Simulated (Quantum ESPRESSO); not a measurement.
# Wannier-interpolated electron–phonon scattering in Al (Fm-3m), part 3 of 5

Aim: the electron–phonon coupling and the phonon-limited resistivity of Al (Fm-3m), by Wannier interpolation to fine meshes.

Quantum ESPRESSO 7.5; DFT LDA, scalar-relativistic, plane waves, PseudoDojo 0.4.1 norm-conserving pseudopotentials.

So far. Step 3 (Ground state): The Fermi level lies at 8.207 eV and the pressure is 0.02 GPa. Step 4 (Phonons on the coarse mesh): The lowest mode off the zone centre lies at 80.4 cm⁻¹ and the highest of all solved modes at 332 cm⁻¹, so the solved wavevectors are stable. The acoustic modes at the centre lie within 1.4 cm⁻¹ of zero before the sum rule is imposed.

## 7. Wannier functions and couplings

Projections Al s, p start 4 Wannier functions; states up to 5.0 eV over the Fermi level are frozen. Hamiltonian, force constants and couplings go to real space.

epw1.in reads:

```
--
&inputepw
   prefix = 'x'
   outdir = './tmp'
   dvscf_dir = './save'
   elph = .true.
   etf_mem = 1
   nbndsub = 4
   use_ws = .true.
   vme = 'wannier'
   asr_typ = 'crystal'
   nk1 = 12
   nk2 = 12
   nk3 = 12
   nq1 = 6
   nq2 = 6
   nq3 = 6
   amass(1) = 26.9815
   epwwrite = .true.
   epwread = .false.
   wannierize = .true.
   num_iter = 300
   dis_win_max = 43.05
   dis_froz_max = 13.207
   proj(1) = 'Al:s;p'
   wdata(1) = 'dis_num_iter = 600'
   wdata(2) = 'guiding_centres = .true.'
   wdata(3) = 'num_print_cycles = 50'
   wdata(4) = 'dis_mix_ratio = 0.7'
   band_plot = .true.
   filkf = 'path.dat'
   filqf = 'path.dat'
   fsthick = 100.0
   efermi_read = .true.
   fermi_energy = 8.2065
/
```

On the command line:

```console
OMP_NUM_THREADS=1 mpirun -n 16 epw.x -nk 16 -in epw1.in > epw1.out
```

The program printed:

```text
[the first part of the log is left out]
     Construct the Wigner-Seitz cell using Wannier centers and atomic positions
     Number of WS vectors for electrons     1957
     Number of WS vectors for phonons      279
     Number of WS vectors for electron-phonon      279
     Maximum number of cores for efficient parallelization      279
     Inside velocity step 1
     Velocity matrix elements calculated
     Writing Hamiltonian, Dynamical matrix and EP vertex in Wann rep to file
     ===================================================================
     Memory usage:  VmHWM =       356Mb
                   VmPeak =       955Mb
     ===================================================================
     Using q-mesh file: path.dat
     WARNING: q-point weigths do not add up to 1 [loadqmesh_serial]
     Size of q point mesh for interpolation:         45
     Using k-mesh file: path.dat
     WARNING: k-point weigths do not add up to 1 [loadkmesh_para]
     Size of k point mesh for interpolation:         45
     Fermi energy coarse grid =   8.103878 eV
     ===================================================================
     Fermi energy is read from the input file: Ef =   8.206500 eV
     ===================================================================
              ibndmin =     1  ebndmin =    -3.226 eV
              ibndmax =     4  ebndmax =    23.279 eV
     Number of ep-matrix elements per pool :          144 ~=    1.12 Kb (@ 8 bytes/ DP)
     We only need to compute       45 q-points
     ===================================================================
     Memory usage:  VmHWM =       356Mb
                   VmPeak =       955Mb
     ===================================================================
```

Run time: 6.2 min. Hardware: 16 MPI ranks of Arm Neoverse V2, shared host.

Numbers from this step:

```
r.m.s. error of the interpolated bands from 2 eV under to 1 eV over the Fermi level : 33.6 meV
largest error in that range                                                         : 86.1 meV
spreads of the Wannier functions                                                    : 2.314, 3.477, 3.477, 3.477 Å²
lowest interpolated frequency on the path                                           : 0 cm⁻¹
```

The electronic bands at the labelled points (eV, zero at the Fermi level; # counts the bands kept):

```tsv
point	#1	#2	#3	#4	#5
K	-1.95	-1.41	-0.35	6.75	8.43
0.47 of the way	-8.48	3.13	4.71	11.44	13.55
Γ	-11.43	12.85	12.85	12.85	14.48
halfway	-9.69	3.53	11.16	11.16	14.78
L	-4.74	-4.46	11.67	11.67	11.72
halfway	-3.66	-3.34	5.07	5.65	13.64
W	-0.88	-0.88	0.14	1.26	16.18
0.43 of the way	-2.31	-0.90	1.34	3.01	11.14
X	-3.01	-1.62	5.33	5.76	5.76
```

The same for Wannier interpolation:

```tsv
point	#1	#2	#3	#4
K	-2.00	-1.40	-0.37	6.68
Γ	-11.43	14.96	14.96	14.96
L	-4.74	-4.46	11.73	11.73
W	-0.88	-0.88	0.14	1.26
X	-3.01	-1.62	5.76	5.76
```

The first set of electronic bands as a text plot (rows in eV, shown from -8.0 to 5.8 only):

```
    5.5 |         ***                            *             **
    4.9 |        *                *              *            *
    4.3 |         **                              **           *
    3.8 |       *                  *              **         *
    3.2 |        *                                  *      ** *
    2.6 |      *                                    **
    2.0 |    ** *                   **                    *  *
    1.5 |   *  *                                     ***** **
    0.9 |  *                                          *
    0.3 | *  **                       *                ** *
   -0.3 |*  *                                            **
   -0.8 |  *                           *               **  **
   -1.4 |**                                           *  *   ****
   -2.0 |*                              *            *    *
   -2.6 | *                                         *      ****
   -3.1 |                                        ***           **
   -3.7 |  *                             **     **
   -4.3 |                                  ******
   -4.8 |   *                              ****
   -5.4 |                                **
   -6.0 |    **
   -6.6 |      *                        *
   -7.1 |
   -7.7 |       *                      *
         K                 Γ               L            W       X
```

The phonon branches at the labelled points (cm⁻¹):

```tsv
point	branch 1	branch 2	branch 3
K	196	267	300
0.47 of the way	144	180	259
Γ	0	0	0
halfway	116	116	221
L	144	144	332
halfway	174	225	306
W	219	266	266
0.43 of the way	218	228	309
X	200	200	328
```

The phonon branches as a text plot (rows in cm⁻¹):

```
    325 |                                *******              ***
    311 |                               *       **         ***
    297 |*  ***                        *          **      *
    283 | **   *                                    **   *
    270 |* *    *                     *               ***
    256 |   *    *                  **              **   *
    242 |    **   **                              **      *
    228 |      *                                 *         **
    214 |           *              *                  *********
    200 |*      *                               *   **        ***
    187 | **     *   *            *            *  **
    173 |   ***                                  *
    159 |      ** **  **        **           ****
    145 |        *                     ********
    131 |         ***               ***
    118 |           *   *      *   *
    104 |            *            *
     90 |            ***
     76 |             ** *    * **
     62 |               *      *
     48 |                *   *
     35 |                **   *
     21 |                 *  *
      7 |                  **
         K                 Γ               L            W       X
```

Near the Fermi level the interpolated bands miss those of pw.x by 34 meV r.m.s. and 86 meV at most, each level matched to the nearest interpolated one, which blurs fine features of the Fermi surface.

## 8. Coupling and Tc: fine k 20×20×20, q 10×10×10, width 0.15 eV, window 0.61 eV

The couplings are interpolated to a fine mesh near the Fermi level; their sum gives α²F and λ, and the linearised gap equation gives Tc.

a2f-1.in reads:

```
--
&inputepw
   prefix = 'x'
   outdir = './tmp'
   dvscf_dir = './save'
   elph = .true.
   etf_mem = 1
   nbndsub = 4
   use_ws = .true.
   vme = 'wannier'
   asr_typ = 'crystal'
   nk1 = 12
   nk2 = 12
   nk3 = 12
   nq1 = 6
   nq2 = 6
   nq3 = 6
   amass(1) = 26.9815
   epwwrite = .false.
   epwread = .true.
   wannierize = .false.
   nkf1 = 20
   nkf2 = 20
   nkf3 = 20
   nqf1 = 10
   nqf2 = 10
   nqf3 = 10
   mp_mesh_k = .true.
   ephwrite = .true.
   eliashberg = .true.
   liso = .true.
   limag = .true.
   tc_linear = .true.
   tc_linear_solver = 'lapack'
   fsthick = 0.61
   degaussw = 0.15
   degaussq = 0.5
   nqstep = 500
   muc = 0.13
   wscut = 0.3
   nsiter = 500
   nstemp = 7
   temps = 0.5 1.0 2.0 4.0 8.0 16.0 32.0
/
```

On the command line:

```console
OMP_NUM_THREADS=1 mpirun -n 16 epw.x -nk 16 -in a2f-1.in > a2f-1.out
```

The program printed:

```text
[the first part of the log is left out]
            Electron smearing (eV) =    0.150000000000000D+00
                 Fermi window (eV) =    0.610000000000000D+00
     Finish writing .ephmat files
     ===================================================================
     Memory usage:  VmHWM =        41Mb
                   VmPeak =       647Mb
     ===================================================================
     Finish writing dos file x.dos
     Finish writing phdos files x.phdos and x.phdos_proj
     ===================================================================
     Solve isotropic Eliashberg equations
     ===================================================================
     Finish reading freq file
                  Fermi level (eV) =     8.2864427892E+00
     DOS(states/spin/eV/Unit Cell) =     1.8259587605E-01
            Electron smearing (eV) =     1.5000000000E-01
                 Fermi window (eV) =     6.1000000000E-01
     Nr irreducible k-points within the Fermi shell =        53 out of       256
           2 bands within the Fermi window
     Finish reading egnv file
     Max nr of q-points =       228
     Finish reading ikmap files
     Start reading .ephmat files
     Finish reading .ephmat files
     a2f file is not found to estimate initial gap: calculating a2f files
     Finish reading a2f file
     Electron-phonon coupling strength =    0.4510453
     Estimated Tc using McMillan expression =   1.2058 K for muc =   0.1300
     Estimated Tc using Allen-Dynes modified McMillan expression =   1.2254 K
     Estimated Tc using SISSO machine learning model =   1.2694 K
     Estimated w_log =  24.9996 meV
     Estimated BCS superconducting gap using McMillan Tc =   0.1829 meV
     WARNING WARNING WARNING
     The code may crash since tempsmax =   32.000 K is larger than McMillan Tc =     1.206 K
     Start: Solving (isotropic) linearized Eliashberg equation with solver = lapack
     For the first Temp.    0.50  K
       Total number of frequency points nsiw(     1) =   1108
       Cutoff frequency wscut =     0.3001
     Superconducting transition temp. Tc is the one which has Max. eigenvalue close to 1
      -----------------------------------------------------------------
             Temp.       Max.         nsiw     wscut    Nr. of iters
             (K)       eigenvalue    (itemp)   (eV)      to Converge
      -----------------------------------------------------------------
             0.50      1.4475474     1108      0.3001        1
             1.00      1.2303544      554      0.3002        1
             2.00      1.0149096      277      0.3005        1
             4.00      0.8022489      139      0.3021        1
             8.00      0.5929953       69      0.3010        1
            16.00      0.3919014       35      0.3075        1
            32.00      0.2050160       17      0.3032        1
      -----------------------------------------------------------------
     Finish: Solving (isotropic) linearized Eliashberg equation
```

Elapsed: 57 s, on 16 MPI ranks.

This step gave:

* coupling constant λ: 0.4510
* log mean phonon energy ħω_log: 25.00 meV
* density of states at the Fermi level: 0.1826 states/eV a spin and cell
* Fermi level on the fine mesh: 8.286 eV

The a2F has structure finer than the step of the table below, so its rows give means over 1 meV, whole bins alone (the curve runs from 0.091 to 45.0 meV). Peaks (meV: height): 26.9: 0.415, 29.8: 0.468, 36.7: 1.08.

The a2F by phonon energy; means over each step:

```tsv
phonon energy (meV)	a2F
4	2.6e-5
5	0.00941
6	0.0364
7	0.0142
8	0.00960
9	0.00876
10	0.0190
11	0.0456
12	0.0712
13	0.0334
14	0.0164
15	0.0278
16	0.0561
17	0.0613
18	0.0891
19	0.0925
20	0.142
21	0.171
22	0.197
23	0.150
24	0.162
25	0.205
26	0.229
27	0.319
28	0.0674
29	0.161
30	0.377
31	0.113
32	0.196
33	0.233
34	0.240
35	0.237
36	0.720
37	0.831
38	0.409
39	0.241
40	0.122
41	0.0158
42	3.0e-4
43	0
```

λ = 0.451 and ħω_log = 25.0 meV. The eigenvalue passes 1 near 2.1 K.

## 9. Resistivity: fine k 24×24×24, q 12×12×12, adaptive width, window 0.32 eV

The Boltzmann equation is solved by iteration on a fine mesh; only states within the window around the Fermi level enter.

bte-1.in reads:

```
--
&inputepw
   prefix = 'x'
   outdir = './tmp'
   dvscf_dir = './save'
   elph = .true.
   etf_mem = 1
   nbndsub = 4
   use_ws = .true.
   vme = 'wannier'
   asr_typ = 'crystal'
   nk1 = 12
   nk2 = 12
   nk3 = 12
   nq1 = 6
   nq2 = 6
   nq3 = 6
   amass(1) = 26.9815
   epwwrite = .false.
   epwread = .true.
   wannierize = .false.
   nkf1 = 24
   nkf2 = 24
   nkf3 = 24
   nqf1 = 12
   nqf2 = 12
   nqf3 = 12
   mp_mesh_k = .true.
   scattering = .true.
   iterative_bte = .true.
   epmatkqread = .false.
   assume_metal = .true.
   int_mob = .false.
   carrier = .false.
   ngaussw = -99
   mob_maxiter = 200
   broyden_beta = 0.7
   fsthick = 0.32
   degaussw = 0.0
   nstemp = 6
   temps = 150 200 273 300 400 500
   restart = .false.
   selecqread = .false.
/
```

On the command line:

```console
OMP_NUM_THREADS=1 mpirun -n 16 epw.x -nk 16 -in bte-1.in > bte-1.out
```

The program printed:

```text
[the first part of the log is left out]
     =============================================================================================
     Start solving iterative Boltzmann Transport Equation
     =============================================================================================
     Iteration number:         1
     =============================================================================================
       Temp     Fermi        DOS        Population SR                 Conductivity
        [K]      [eV]    [states/Ry] [carriers per cell]               [Ohm.cm]^-1
     =============================================================================================
      150.000   8.2564   0.30570E+01   0.00000E+00    0.122190E+07    0.384942E-12    0.271397E-11
                                      -0.17764E-13   -0.818002E-12    0.122190E+07   -0.151812E-10
                                       0.35527E-14   -0.233021E-11   -0.152052E-10    0.122190E+07
      200.000   8.2568   0.26793E+01   0.00000E+00    0.898873E+06   -0.962356E-13   -0.228734E-13
                                       0.11546E-13    0.115483E-11    0.898873E+06   -0.111874E-10
                                       0.13323E-13   -0.420256E-11   -0.103934E-10    0.898873E+06
      273.000   8.2571   0.25861E+01   0.00000E+00    0.634533E+06   -0.481178E-12    0.873071E-12
                                       0.44461E-14   -0.769885E-12    0.634533E+06   -0.637673E-11
                                      -0.62051E-14   -0.394828E-12   -0.175329E-11    0.634533E+06
      300.000   8.2572   0.26065E+01   0.00000E+00    0.572665E+06    0.577413E-12   -0.566886E-12
                                      -0.79962E-14   -0.479674E-12    0.572665E+06    0.963596E-11
                                       0.26585E-14   -0.203748E-12    0.399378E-11    0.572665E+06
      400.000   8.2575   0.27423E+01   0.88818E-15    0.427412E+06    0.000000E+00    0.292310E-14
                                       0.48824E-14   -0.385506E-12    0.427412E+06    0.173280E-11
                                       0.79884E-14   -0.390918E-12   -0.539070E-11    0.427412E+06
      500.000   8.2575   0.27732E+01   0.44409E-15    0.343769E+06    0.192471E-12    0.187169E-12
                                       0.13340E-14    0.193223E-12    0.343769E+06    0.751465E-12
                                      -0.17781E-14   -0.376821E-12    0.383890E-11    0.343769E+06
                                                      0.122190E+07    Max error
     [...]
     Iteration number:        31
     =============================================================================================
       Temp     Fermi        DOS        Population SR                 Conductivity
        [K]      [eV]    [states/Ry] [carriers per cell]               [Ohm.cm]^-1
     =============================================================================================
      150.000   8.2564   0.30570E+01   0.35527E-14    0.125995E+07    0.384942E-12   -0.751886E-12
                                       0.53291E-14   -0.187659E-11    0.125995E+07    0.916644E-11
                                       0.71054E-14    0.412247E-12    0.116445E-10    0.125995E+07
      200.000   8.2568   0.26793E+01   0.00000E+00    0.924588E+06    0.673649E-12   -0.117861E-11
                                      -0.17764E-14    0.240589E-11    0.924588E+06   -0.654402E-11
                                      -0.35527E-14   -0.150815E-11    0.115483E-11    0.924588E+06
      273.000   8.2571   0.25861E+01   0.00000E+00    0.651769E+06   -0.577413E-12    0.586261E-12
                                      -0.82399E-17   -0.578259E-12    0.651769E+06   -0.519578E-11
                                       0.88653E-14    0.565276E-12    0.140474E-10    0.651769E+06
      300.000   8.2572   0.26065E+01   0.00000E+00    0.588010E+06   -0.192471E-12   -0.567835E-12
                                       0.88731E-15   -0.384566E-12    0.588010E+06    0.247694E-11
                                      -0.53308E-14   -0.395116E-12    0.132625E-11    0.588010E+06
      400.000   8.2575   0.27423E+01  -0.88818E-15    0.439234E+06   -0.769885E-12   -0.134499E-11
                                      -0.22135E-14    0.969874E-13    0.439234E+06   -0.386333E-11
                                      -0.93398E-14    0.776229E-12   -0.347801E-11    0.439234E+06
      500.000   8.2575   0.27732E+01   0.00000E+00    0.353446E+06   -0.192471E-12    0.487482E-12
                                      -0.13375E-14    0.000000E+00    0.353446E+06   -0.269384E-11
                                      -0.17885E-14    0.682440E-12    0.250212E-11    0.353446E+06
                                                      0.518281E-06    Max error
```

Run time: 50 s. Hardware: 16 MPI ranks; 13 min of CPU time.

Numbers from this step:

```
iterations           : 31
resistivity at 300 K : 1.701 μΩ cm
```

Resistivity, by row:

```tsv
T (K)	rho_xx (μΩ cm)	rho_yy	rho_zz	relaxation-time approximation, mean of the axes (μΩ cm)
150	0.7937	0.7937	0.7937	0.9559
200	1.082	1.082	1.082	1.292
273	1.534	1.534	1.534	1.821
300	1.701	1.701	1.701	2.016
400	2.277	2.277	2.277	2.705
500	2.829	2.829	2.829	3.365
```

ρ(300 K) = 1.70 μΩ cm; the relaxation-time start gave 2.02. One mesh does not show convergence. The largest adaptive width printed is 1.07 eV, against a window of 0.32 eV outside which no state is counted.

[end of part 3 of 5]

[The logs of pw.x and epw.x are selected lines.]

[Logs are printed without paths, hosts, clocks, repeated set-up lines and the standing remarks that a program may print on its own settings, such as how far it seeks lower states.]

[Hosts, paths, dates, database ids (printed as entryN), source tags and the programs' standing remarks are cut or masked in the printed files.]
